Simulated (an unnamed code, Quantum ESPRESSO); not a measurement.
**AlN (001), wurtzite: biaxial strain and the free axis**

A thin film takes the in-plane lattice of its substrate and is free along the normal. How do the free axis and the stress follow the misfit? The strained cell has c along the film normal; unstrained it is a = 3.1130 Å, b = 3.1130 Å, c = 4.9829 Å, α = 90.00°, β = 90.00°, γ = 120.00°, with 4 atoms.

Calculated with Quantum ESPRESSO 7.5, PBEsol, PseudoDojo 0.4.1 norm-conserving potentials, cutoff 1170 eV, Fermi–Dirac smearing 0.02 eV, k-mesh 10×10×6, no spin polarisation, no spin-orbit coupling.

Relaxed positions at 0 %:

```csv
atom,x,y,z
Al,0.3333,0.6667,0.0009
Al,0.6667,0.3333,0.5009
N,0.6667,0.3333,0.1190
N,0.3333,0.6667,0.6190
```

```csv
ε∥ (%),a (Å),c (Å),ε⊥ (%),"σ (GPa, tension positive)"
−3,3.0197,5.0657,1.660,−15.35
−2,3.0508,5.0393,1.130,−9.84
−1,3.0819,5.0116,0.575,−4.73
0,3.1130,4.9829,0.000,0.00
1,3.1442,4.9523,−0.615,4.35
3,3.2064,4.8839,−1.988,11.93
```

**Question.** Fit both responses and give the free strain and the stress at +2 %, a row left out above.

Least squares with y = y0 + y1 ε + y2 ε² (ε in %) gives ε⊥ = −0.003 + (−0.6060) ε + (−0.0181) ε² and σ = 0.00 + (4.545) ε + (−0.190) ε² GPa. The linear terms put the ratio of free to applied strain at −0.606 and the biaxial modulus at 455 GPa.

At +2 % the free strain comes out as −1.287 %. The run itself gives −1.271 %, so the estimate misses by 0.016 %; the fitted rows themselves lie up to 0.012 % off the law.

The stress comes out as 8.33 GPa. The run itself gives 8.33 GPa, so the estimate misses by 0.00 GPa, a rounding's worth.

With c as the unique axis, zero normal stress gives ε⊥/ε∥ = −2C13/C33 for relaxed atoms, so 2C13/C33 is about 0.61.

The negative ε² term means that the crystal stiffens in compression and softens in tension.

The same fit over all rows at other levels or in other programs gives the strain ratio = −0.610 with PBEsol (Quantum ESPRESSO, GBRV), −0.615 with LDA (Quantum ESPRESSO, GBRV) and −0.614 with PBEsol (unnamed code).

Measured cost of this study's runs, whether or not they are used above (AlN, 4 atoms, k-mesh 10×10×6), on shared hosts:

| program | run | level | cutoff | hardware | runs | wall time |
| --- | --- | --- | --- | --- | --- | --- |
| unnamed code | cell relaxation | PBEsol | 600 eV | 8 threads of Arm Neoverse V1 | 1 | 3.8 s |
| unnamed code | cell relaxation and bands | PBEsol | 600 eV | 8 threads of Arm Neoverse V1 | 7 | 3.2 to 5.8 s each |

[Logs are printed without paths, hosts, clocks, repeated set-up lines and the standing remarks that a program may print on its own settings, such as how far it seeks lower states.]
